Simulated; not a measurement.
# Calculated records

## SiGe (model cell, started as NiAs type): phonons and vibrational spectra

It takes space group P6_3/mmc (No. 194, hexagonal). Conventional cell: a = 3.713 Å, b = 3.713 Å, c = 5.892 Å, α = 90.00°, β = 90.00°, γ = 120.00°. Nearest to Si lie 6 Ge at 2.60 Å. Ge has 6 Si at 2.60 Å nearest. Farther neighbours are not listed.

* method: DFT PBEsol, scalar-relativistic, plane waves, PAW
* program: unnamed code
* settings of one run: cutoff 420 eV, 12×12×6 k-mesh, 2×2×1 q-mesh, Methfessel-Paxton occupations, smearing width 0.15 eV
* cost: 5 runs, 3.4 min in all on 4 threads of Arm Neoverse V1, shared host (the runs of this entry)
* notes: The structure was built from a prototype and need not be the compound’s stable phase. The q mesh is too sparse to interpolate, so only the solved wavevectors are given. With no gap, or one that is small against the smearing, the frequencies hang on the k mesh and the smearing, most of all near Kohn anomalies. The starting cell was built on a prototype and not taken from a measurement, so the phase need not exist. These are harmonic frequencies at zero temperature: anharmonic shifts, linewidths and thermal expansion are left out.
* space group after relaxation (within 0.01 Å): P6_3/mmc
* volume per atom: 17.6 Å³
* electronic character: no gap on this mesh
* highest optical mode at the zone centre (no LO-TO term): 269 cm⁻¹
* lowest optical zone-centre mode: 88.3 cm⁻¹
* lowest mode on the q mesh (acoustic modes at Γ apart): 35.4 cm⁻¹
* imaginary modes on the 2×2×1 q mesh: none

The structure is a minimum as far as tested: no mode is imaginary at the 2 irreducible wavevectors of the 2×2×1 mesh, and the softest away from the acoustic zeros lies at 35 cm⁻¹. The optical modes at Γ span 88 to 269 cm⁻¹.

[Hosts, paths, dates, database ids (printed as entryN), source tags and the programs' standing remarks are cut or masked in the printed files.]
